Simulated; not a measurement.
## Simulated STM of 1T-VSe2, 3 layers, AB

What would an STM show on 1T-VSe2, 3 layers, AB at several biases?

Method: plane-wave DFT, PBE-D3(BJ), built-in PAW, in the first sound run; inputs show where later runs differ.

## (1) The structure

The cell holds 9 atoms: 6 Se and 3 V. Its edges and angles: a = 3.330 Å, b = 3.330 Å, c = 64.375 Å, α = 90.0°, β = 90.0°, γ = 120.0°. Vacuum lies along c.

## (2) Relaxation

The starting cell is a guess, so the in-plane lattice and the atoms are relaxed first, with the slab cut off from its images along the normal.

File input.yaml:

```yaml
crystal:
  lattice:
    - [3.33, 0.0, 0.0]
    - [-1.665, 2.8838645946, 0.0]
    - [0.0, 0.0, 64.3753006658]
  atoms:
    - { symbol: Se, position: [0.6666666667, 0.3333333333, 0.3704837065] }
    - { symbol: V, position: [0.0, 0.0, 0.3976040994], spin: 1.0 }
    - { symbol: Se, position: [0.3333333333, 0.6666666667, 0.4247244922] }
    - { symbol: Se, position: [0.0, 0.0, 0.4728796071] }
    - { symbol: V, position: [0.3333333333, 0.6666666667, 0.5], spin: -1.0 }
    - { symbol: Se, position: [0.6666666667, 0.3333333333, 0.5271203929] }
    - { symbol: Se, position: [0.6666666667, 0.3333333333, 0.5752755078] }
    - { symbol: V, position: [0.0, 0.0, 0.6023959006], spin: 1.0 }
    - { symbol: Se, position: [0.3333333333, 0.6666666667, 0.6295162935] }
  periodic: [true, true, false]
magnetization:
  spin_polarized: true
kpoints:
  mp_grid: { grid: [10, 10, 1] }
hamiltonian:
  xc: pbe
  dispersion: d3bj
scf:
  occupations: { method: fermi_dirac, width: 0.05 }
  convergence: { dr2_threshold: 1.0e-09 }
relax:
  f_tol: 0.015
  max_steps: 90
  cell: {}
output:
  write_potential: true
  write_density: true
  volumetric_format: npy
```

Launch:

```bash
dft run input.yaml --threads 4 --pin off --max-ram 12288MiB --backend cpu --events-out ev --progress --plain --runs-dir out
```

Numbers of over 12 decimals in the logs are rounded to 6 here.

What it wrote:

```text
Warning: relax.cell: scf.convergence.dr2_threshold = 1e-9 eV is looser than the 1.26480584204e-10 eV advised for a relaxation that steers and ends on the stress (1e-10 eV for each atom of the cell: 9, times the square of relax.cell.stress_2d_tol = 0.05 N/m over 26.7 Å (the atoms' height at the walk's start and 5 Å past either face), 1.874e-2 GPa, over a crystal's default 0.05). What an SCF threshold leaves in a stress goes as its square root, and in the free energy as the threshold itself, and one threshold admits the most on a small cell: [figures from the program's tests cut] Set scf.convergence.dr2_threshold to 1.26480584204e-10 eV or tighter. [rest of the remark cut]
Engine: dft, aarch64-unknown-linux-gnu
Pseudopotentials: kind: paw
Pseudopotential: Se, paw, valence charge 16, recommended cutoff 420 eV (normal), Se.paw
Pseudopotential: V, paw, valence charge 13, recommended cutoff 420 eV (normal), V.paw
Functional definition: PBE
  parameter kappa = 0.804
  parameter beta = 0.066725
  exchange = pbe_x(kappa = kappa, mu = beta*pi^2/3)
  correlation = pbe_c(beta = beta)
Crystal: 9 atoms, lattice volume = 618.213 Å³
Basis set: ecut = 420 eV, 12239 PW (Γ), exchange–correlation on 48×48×864 points (8 copies of the dense FFT grid, shifted against one another)
Bands: 83, of which v1, the nominal top of the filled ones, is band 68 counted from 1 (67 counted from 0)
Symmetry: 6 space group operations
Space group: P3m1 (ITA 156), of the structure as read, at distance tolerance 8.5e-5 Å
Magnetic group: BNS 156.49 (UNI 1279), of the structure as read, at distance tolerance 8.5e-5 Å
k-points: 14 of 100 (time reversal used)
Non-local potential: Se, projectors of the file, l = 0: 2, l = 1: 2, l = 2: 3, l = 3: 1
Non-local potential: V, projectors of the file, l = 0: 3, l = 1: 2, l = 2: 3, l = 3: 1
PAW form: soft (Blöchl's): semilocal exchange-correlation on the pseudo side does not see the compensation charge
PAW one-centre angular grid: Se, 590 points (default); XC on 64 Gauss nodes
PAW one-centre angular grid: V, 590 points (default); XC on 64 Gauss nodes
Initial density: superposition of atomic densities (neutral atoms: chi_scale 0, normalization atom)
Starting moments: Σ|m| = 3 μB on 3 of 9 sites
Initial wavefunctions: pseudopotential atomic-orbital guess
Functional: x = pbe(κ = 0.804, μ = 0.219515), c = pbe(β = 0.066725)
iter 1 solved again at ethr=3.06e-3 eV; its pass at ethr=3.10e-3 eV (dr2=4.13e0 eV) is discarded
SCF iter   1: F=—  HF=-41561.858386 eV  |F-HF|=—  |Δ(HF+E_count)|=         —  Δρ=1.26e-2 (↑1.26e-2 ↓1.15e-2)  dr2=4.14e0  dr2_m=8.32e-2  M=0.757 μB ∫|m|=2.974 μB  β_m=0.30  ethr=3.06e-3  ⟨swp⟩=2.4  Hψ=14385  notcnv=0
Mixer restart at iter 1: flushing history
preconditioner: auto → LDOS  [metal: Δε(μ)=0.059 eV  Ē_g=7.458 eV  σ=0.050 eV  W_gap=0.28  n_scr=42 (ndim 8)  ℏωp=10.7 eV  f_vac=0.684  D(μ)=4.97/eV (n_scr^D=24)]
spin=Collinear: LDOS preconditioning applied to the charge; magnetization (m = ρ↑ − ρ↓) channel mixes plain (no charge-response kernel on spin).
SCF iter   2: F=—  HF=-41560.594904 eV  |F-HF|=—  |Δ(HF+E_count)|=    1.26e0  Δρ=7.09e-3 (↑7.09e-3 ↓6.75e-3)  dr2=1.11e0  dr2_m=3.42e-2  M=0.771 μB ∫|m|=3.034 μB  β_m=0.42  ethr=3.06e-3  ⟨swp⟩=3.4  Hψ=3885  notcnv=0  defer=2
SCF iter   3: F=—  HF=-41560.313556 eV  |F-HF|=—  |Δ(HF+E_count)|=   2.81e-1  Δρ=2.54e-3 (↑2.39e-3 ↓2.54e-3)  dr2=1.05e-1  dr2_m=6.74e-3  M=0.780 μB ∫|m|=3.095 μB  β_m=0.57  ethr=8.21e-4  ⟨swp⟩=3.8  Hψ=3922  notcnv=0  defer=18
SCF iter   4: F=—  HF=-41560.352078 eV  |F-HF|=—  |Δ(HF+E_count)|=         —  Δρ=7.80e-4 (↑6.56e-4 ↓7.80e-4)  dr2=2.24e-3  dr2_m=1.73e-3  M=0.807 μB ∫|m|=3.198 μB  β_m=0.57  ethr=7.74e-5  ⟨swp⟩=3.2  Hψ=4146  notcnv=0  defer=30
SCF iter   5: F=—  HF=-41560.356290 eV  |F-HF|=—  |Δ(HF+E_count)|=   4.21e-3  Δρ=5.73e-4 (↑5.73e-4 ↓5.57e-4)  dr2=3.53e-4  dr2_m=1.56e-3  M=0.817 μB ∫|m|=3.259 μB  β_m=0.78  ethr=1.66e-6  ⟨swp⟩=3.0  Hψ=4298  notcnv=0  defer=30
SCF iter   6: F=—  HF=-41560.357595 eV  |F-HF|=—  |Δ(HF+E_count)|=         —  Δρ=1.81e-4 (↑1.71e-4 ↓1.81e-4)  dr2=1.06e-4  dr2_m=1.65e-4  M=0.825 μB ∫|m|=3.332 μB  β_m=0.78  ethr=2.61e-7  ⟨swp⟩=3.1  Hψ=5021  notcnv=0  defer=33
SCF iter   7: F=—  HF=-41560.357642 eV  |F-HF|=—  |Δ(HF+E_count)|=   4.68e-5  Δρ=6.69e-5 (↑6.69e-5 ↓5.90e-5)  dr2=1.28e-5  dr2_m=2.08e-5  M=0.828 μB ∫|m|=3.358 μB  β_m=0.89  ethr=7.84e-8  ⟨swp⟩=3.0  Hψ=4227  notcnv=0  defer=35
SCF iter   8: F=—  HF=-41560.357650 eV  |F-HF|=—  |Δ(HF+E_count)|=   7.45e-6  Δρ=2.32e-5 (↑2.20e-5 ↓2.32e-5)  dr2=1.79e-5  dr2_m=1.56e-6  M=0.829 μB ∫|m|=3.366 μB  β_m=0.72  ethr=9.50e-9  ⟨swp⟩=3.0  Hψ=4990  notcnv=0  defer=36
SCF iter   9: F=—  HF=-41560.357646 eV  |F-HF|=—  |Δ(HF+E_count)|=   4.01e-6  Δρ=5.04e-6 (↑5.04e-6 ↓4.79e-6)  dr2=1.69e-7  dr2_m=1.13e-7  M=0.829 μB ∫|m|=3.368 μB  β_m=0.84  ethr=9.50e-9  ⟨swp⟩=3.0  Hψ=3810  notcnv=0  defer=36
SCF iter  10: F=—  HF=-41560.357646 eV  |F-HF|=—  |Δ(HF+E_count)|=   2.53e-7  Δρ=1.93e-6 (↑1.93e-6 ↓1.34e-6)  dr2=5.62e-8  dr2_m=8.90e-9  M=0.829 μB ∫|m|=3.369 μB  β_m=0.76  ethr=1.25e-10  ⟨swp⟩=3.6  Hψ=5362  notcnv=0  defer=36
SCF iter  11: F=—  HF=-41560.357646 eV  |F-HF|=—  |Δ(HF+E_count)|=   4.38e-9  Δρ=9.54e-7 (↑9.54e-7 ↓7.14e-7)  dr2=6.64e-9  dr2_m=3.30e-9  M=0.829 μB ∫|m|=3.369 μB  β_m=0.88  ethr=4.16e-11  ⟨swp⟩=2.9  Hψ=4171  notcnv=0  defer=36
SCF iter  12: F=—  HF=-41560.357646 eV  |F-HF|=—  |Δ(HF+E_count)|=   2.12e-8  Δρ=4.24e-7 (↑4.24e-7 ↓3.84e-7)  dr2=1.88e-9  dr2_m=8.01e-10  M=0.829 μB ∫|m|=3.369 μB  β_m=0.94  ethr=4.92e-12  ⟨swp⟩=3.2  Hψ=4559  notcnv=0  defer=36
SCF iter  13: F=-41560.357646 eV  HF=-41560.357646 eV  |F-HF|=3.17e-9  |Δ(HF+E_count)|=   1.52e-9  Δρ=1.08e-7 (↑1.06e-7 ↓1.08e-7)  dr2=5.74e-10  dr2_m=1.94e-11  M=0.829 μB ∫|m|=3.369 μB  ethr=1.00e-12  ⟨swp⟩=7.6  Hψ=14866  notcnv=0
SCF 1 converged in 13 iterations: F = -41560.357646 eV  dr2 = 5.74e-10
  greatest PAW one-centre occupation: 1.000 electrons in one spin orbital (limit 2), on the Se atom at site 5 (counted from 0), in its partial waves of l = 2
relax step   1: F+E_penalty+E_count = -41560.35764590 eV  Δ(F+E_penalty+E_count) = +0.000e0 eV  max|allowed force component| = 2.107e0 eV/Å  Δτ_max = 0.0000 Å  P = -13.090 N/m  Ω = 618.213 Å³  fix = [c, alpha, beta]  reactions: c -0.000 N/m  (13 SCF iters, accepted)
Crystal: 9 atoms, lattice volume = 610.737 Å³
Basis set: ecut = 420 eV, 12131 PW (Γ), exchange–correlation on 48×48×864 points (8 copies of the dense FFT grid, shifted against one another)
Initial density: handed on by an earlier stage of this run
[...]
relax step   4: F+E_penalty+E_count = -41561.45976617 eV  Δ(F+E_penalty+E_count) = -6.707e-3 eV  max|allowed force component| = 2.317e-2 eV/Å  Δτ_max = 0.0847 Å  P = +0.276 N/m  Ω = 598.177 Å³  energy of the carried Pulay correction = +8.364e-4 eV  fix = [c, alpha, beta]  reactions: c +0.000 N/m  (13 SCF iters, accepted)
[...]
relax step   5: F+E_penalty+E_count = -41561.46010265 eV  Δ(F+E_penalty+E_count) = -3.365e-4 eV  max|allowed force component| = 2.245e-3 eV/Å  Δτ_max = 0.0152 Å  P = -0.019 N/m  Ω = 599.836 Å³  energy of the carried Pulay correction = +7.661e-4 eV  fix = [c, alpha, beta]  reactions: c -0.000 N/m  (11 SCF iters, accepted)
Initial wavefunctions: pseudopotential atomic-orbital guess (no wavefunctions were taken with the density)
iter 1 solved again at ethr=1.03e-6 eV; its pass at ethr=3.10e-3 eV (dr2=1.39e-3 eV) is discarded
SCF iter   1: F=—  HF=-41561.459188 eV  |F-HF|=—  |Δ(HF+E_count)|=         —  Δρ=1.01e-5 (↑1.01e-5 ↓9.74e-6)  dr2=1.19e-6  dr2_m=1.26e-8  M=0.522 μB ∫|m|=1.676 μB  β_m=0.65  ethr=1.03e-6  ⟨swp⟩=5.8  Hψ=19119  notcnv=0
eigensolver tolerance schedule: the retry pair's looser diagonalisation over-reported the residual by 1161.19 of it (diagonalisation noise at 0.62 of the residual, at the tolerance the schedule requests for it); recorded, not acted on — ethr = c·dr2/N_el stays at c = 1.0e-1
preconditioner: auto → LDOS  [metal: Δε(μ)=0.016 eV  Ē_g=7.588 eV  σ=0.050 eV  W_gap=0.08  n_scr=34 (ndim 8)  ℏωp=10.8 eV  f_vac=0.697  D(μ)=6.08/eV (n_scr^D=26)]
spin=Collinear: LDOS preconditioning applied to the charge; magnetization (m = ρ↑ − ρ↓) channel mixes plain (no charge-response kernel on spin).
SCF iter   2: F=—  HF=-41561.459208 eV  |F-HF|=—  |Δ(HF+E_count)|=   2.04e-5  Δρ=5.86e-6 (↑5.86e-6 ↓5.45e-6)  dr2=5.05e-7  dr2_m=5.42e-9  M=0.522 μB ∫|m|=1.676 μB  β_m=0.48  ethr=8.83e-10  ⟨swp⟩=4.4  Hψ=6075  notcnv=0
SCF iter   3: F=—  HF=-41561.459208 eV  |F-HF|=—  |Δ(HF+E_count)|=   8.49e-8  Δρ=2.52e-6 (↑2.49e-6 ↓2.52e-6)  dr2=1.05e-7  dr2_m=2.70e-10  M=0.522 μB ∫|m|=1.676 μB  β_m=0.56  ethr=3.74e-10  ⟨swp⟩=3.8  Hψ=4984  notcnv=0
SCF iter   4: F=—  HF=-41561.459208 eV  |F-HF|=—  |Δ(HF+E_count)|=   1.44e-7  Δρ=4.86e-7 (↑4.75e-7 ↓4.86e-7)  dr2=1.32e-9  dr2_m=2.57e-10  M=0.522 μB ∫|m|=1.676 μB  β_m=0.62  ethr=7.76e-11  ⟨swp⟩=2.0  Hψ=3109  notcnv=0
SCF iter   5: F=—  HF=-41561.459208 eV  |F-HF|=—  |Δ(HF+E_count)|=   6.99e-8  Δρ=2.55e-7 (↑2.38e-7 ↓2.55e-7)  dr2=2.37e-10  dr2_m=1.51e-10  M=0.522 μB ∫|m|=1.676 μB  β_m=0.81  ethr=1.00e-12  ⟨swp⟩=4.0  Hψ=5487  notcnv=0
SCF iter   6: F=-41561.459208 eV  HF=-41561.459208 eV  |F-HF|=1.63e-9  |Δ(HF+E_count)|=   2.67e-8  Δρ=7.74e-8 (↑3.79e-8 ↓7.74e-8)  dr2=1.21e-10  dr2_m=6.31e-12  M=0.522 μB ∫|m|=1.676 μB  ethr=1.00e-12  ⟨swp⟩=13.0  Hψ=15737  notcnv=0
SCF 6 converged in 6 iterations: F = -41561.459208 eV  dr2 = 1.21e-10
relax step   6: F+E_penalty+E_count = -41561.45920815 eV  Δ(F+E_penalty+E_count) = +8.945e-4 eV  max|allowed force component| = 2.248e-3 eV/Å  Δτ_max = 0.0000 Å  P = -0.010 N/m  Ω = 599.836 Å³  fix = [c, alpha, beta]  reactions: c -0.000 N/m  stress off target by 1.02e-2 N/m on what of the cell is left free  SCF on the basis re-selected at this cell (its energy is not comparable with the rows above)  (6 SCF iters)
basis re-selected at this cell: Δ(F+E_penalty+E_count) = +8.945e-4 eV, ΔP = +0.009 N/m vs the last step (what re-selecting the basis moved, of the pressure what is left beyond the Pulay correction that the steps carried, after the strain that the cell walked since its last selection, with what the two solves' SCF thresholds leave and, on support functions, any second-order correction that the steps lacked; it is no m [...]
WARN: The output density's exchange-correlation potential varies sharply where the density is thin. Do not read a vacuum level from v_tot or v_xc, or from such a field of the output density. On a cell that repeats whose density bears no net charge and no dipole along the vacuum's axis use v_es (v_loc + v_h of the components); under efield.dipole_correction with no amplitude use v_es + v_field, which holds any externa [...]
SCF converged after 6 iterations
Magnetization: 0.5217 μB (67.7609 up, 67.2391 down)
Absolute magnetization: 1.6690 μB (∫|ρ↑−ρ↓|, with the PAW one-centre terms)
Spin contamination: 0.3596 ħ² per cell (⟨S²⟩ above its minimum at these occupations)
Per-site moments (μB) at R_I (Å): [(-0.024934, 1.021436), (0.418937, 1.017700), (-0.020371, 1.017700), (0.021154, 1.018643), (-0.357040, 1.018643), (0.022090, 1.018801), (-0.020936, 1.017726), (0.427403, 1.017726), (-0.025580, 1.021440)]
Free energy (F): -41561.459208 eV
Harris-Foulkes:  -41561.459208 eV  (|F-HF|=1.63e-9)
Internal energy: -41561.410408 eV  (E = F + TS)
E sigma→0 (E₀):  -41561.434808 eV
Entropy (-TS):   -0.048800 eV (-5.422 meV/atom)
Fermi energy:    -4.944661 eV
--- Per-component energies (eV) ---
  E_band       = -4884.076545
  E_kinetic    = 1723.276727
  E_local      = -1756876.074582  (includes V_loc(G=0)·N_el)
  E_nonlocal   = -3710.636823
  E_hartree    = 877173.750835
  E_xc         = -1019.328880
  E_vxc        = -1088.853728  (∫ρ·V_xc dr)
  E_paw        = -14805.824719  (= ΣΔE_a)
  E_vpaw       = 720.717349  (= ΣTr[D̂ρ^β])
  E_aug_tail   = -0.002677  (compensation charges beyond the density's cutoff)
  E_ewald      = 855957.039755
  E_disp       = -3.610045  (pairwise vdW)
  E_smearing   = -0.048800  (= −TS)
  E_closure    = -0.000000  (closes the sum)
  Σ components = -41561.459208   (vs F -41561.459208, Δ=0.00e0)
--- Forces (eV/Å), atoms counted from 1 ---
  atom   1  Se    -0.00000000     0.00000000    -0.00034960
  atom   2  V      0.00000000    -0.00000000     0.00060593
  atom   3  Se     0.00000000    -0.00000000     0.00160108
  atom   4  Se    -0.00000000     0.00000000    -0.00091938
  atom   5  V     -0.00000000     0.00000000     0.00169327
  atom   6  Se     0.00000000    -0.00000000     0.00047206
  atom   7  Se    -0.00000000     0.00000000    -0.00107250
  atom   8  V     -0.00000000     0.00000000    -0.00224769
  atom   9  Se     0.00000000    -0.00000000     0.00021698
  max |Σ_I F_I| component: 1.61e-7 eV/Å
--- 2D stress c σ (N/m, compression-positive) ---
       -0.010158       0.000000      -0.000000
        0.000000      -0.010158      -0.000000
       -0.000000      -0.000000      -0.000000
  P = ½ c Tr σ = -0.0102 N/m
--- Band table (eV; the first three rows and the last of 28) ---
  k-point 0 ↑: bands = [... 64 lower, -5.2298, -5.0338, -4.8121, -4.8121, -4.5166, -4.0025, -4.0025, -3.9107, ... 11 higher]
  k-point 1 ↑: bands = [... 64 lower, -5.4790, -5.2885, -5.1680, -5.1291, -4.7392, -4.1489, -4.0571, -3.8248, ... 11 higher]
  k-point 2 ↑: bands = [... 64 lower, -5.8573, -5.6399, -5.4286, -5.3622, -4.9869, -4.2089, -4.1272, -3.7846, ... 11 higher]
  k-point 13 ↓: bands = [... 64 lower, -7.5716, -7.3346, -4.4068, -4.3732, -4.0820, -3.9909, -3.9832, -3.9737, ... 11 higher]
  the weakly bound empty levels are not read free of the cell's end (no_gap_told)
--- Relaxed structure (5 steps of the walk, 5 accepted, 1 SCFs on fresh bases) ---
  F+E_penalty+E_count = -41561.45920815 eV   max|allowed force component| = 2.248e-3 eV/Å   (the final SCF, on the basis selected at the relaxed cell)
  cell:  # Å, volume = 599.8359 Å³
    - [3.280132, 0.0, 0]
    - [-1.640066, 2.840677, 0]
    - [0, 0, 64.3753006658]
  atoms:
    - { symbol: Se, position: [0.666667, 0.333333, 0.376576] }
    - { symbol: V, position: [5.372105342604203e-18, 0, 0.401359] }
    - { symbol: Se, position: [0.333333, 0.666667, 0.425922] }
    - { symbol: Se, position: [2.06826953103122e-19, 0, 0.473024] }
    - { symbol: V, position: [0.333333, 0.666667, 0.497643] }
    - { symbol: Se, position: [0.666667, 0.333333, 0.522271] }
    - { symbol: Se, position: [0.666667, 0.333333, 0.576431] }
    - { symbol: V, position: [-2.003127479594167e-18, 0, 0.600996] }
    - { symbol: Se, position: [0.333333, 0.666667, 0.625778] }
```

The job ended after 5.7 min (4 threads of Arm Neoverse V2, shared host; peak memory 2 GiB; 22 min of CPU time).

The steps of the relaxation:

| step | energy less that of the first step (eV) | largest force component (eV/Å) | volume (Å³) |
| --- | --- | --- | --- |
| 1 | 0.0000 | 2.1069 | 618.21 |
| 2 | -1.0581 | 0.1155 | 610.74 |
| 3 | -1.0954 | 0.1327 | 602.56 |
| 4 | -1.1021 | 0.0232 | 598.18 |
| 5 | -1.1025 | 0.0022 | 599.84 |
| 6* | -1.1016 | 0.0022 | 599.84 |

Relaxation steps marked * repeat the geometry before them on a plane-wave basis chosen anew for their cell, so energy and pressure can jump there.

Forces are held to the 6 operations that the run works with; a distortion that breaks them can't arise in this run.

```csv
cell as run,before,after,change
a (Å),3.330,3.280,-1.5 %
b (Å),3.330,3.280,-1.5 %
```

The atoms that moved most (Å, along periodic axes as changes of fractional coordinates times the final cell, across vacuum about the mean position):

```csv
atom,dx,dy,dz,length
Se1,0.000,0.000,0.392,0.392
Se6,0.000,0.000,-0.312,0.312
V2,0.000,0.000,0.242,0.242
Se9,0.000,0.000,-0.241,0.241
V5,0.000,0.000,-0.152,0.152
V8,0.000,0.000,-0.090,0.090
Se3,0.000,0.000,0.077,0.077
Se7,0.000,0.000,0.074,0.074
```

This step gave:

- energy at zero smearing: -41561.4348 eV
- total moment: 0.5217 μB

Site moment by atom:

```
atom  site moment (μB)
 Se1            -0.025
  V2             0.419
 Se3            -0.020
 Se4             0.021
  V5            -0.357
 Se6             0.022
 Se7            -0.021
  V8             0.427
 Se9            -0.026
```

The lattice constant a goes from 3.330 to 3.280 Å.

(Part 1 of 3 ends here.)

[Logs are printed without paths, hosts, clocks, repeated set-up lines and the standing remarks that a program may print on its own settings, such as how far it seeks lower states.]

[Hosts, paths, dates, database ids (printed as entryN), source tags and the programs' standing remarks are cut or masked in the printed files.]
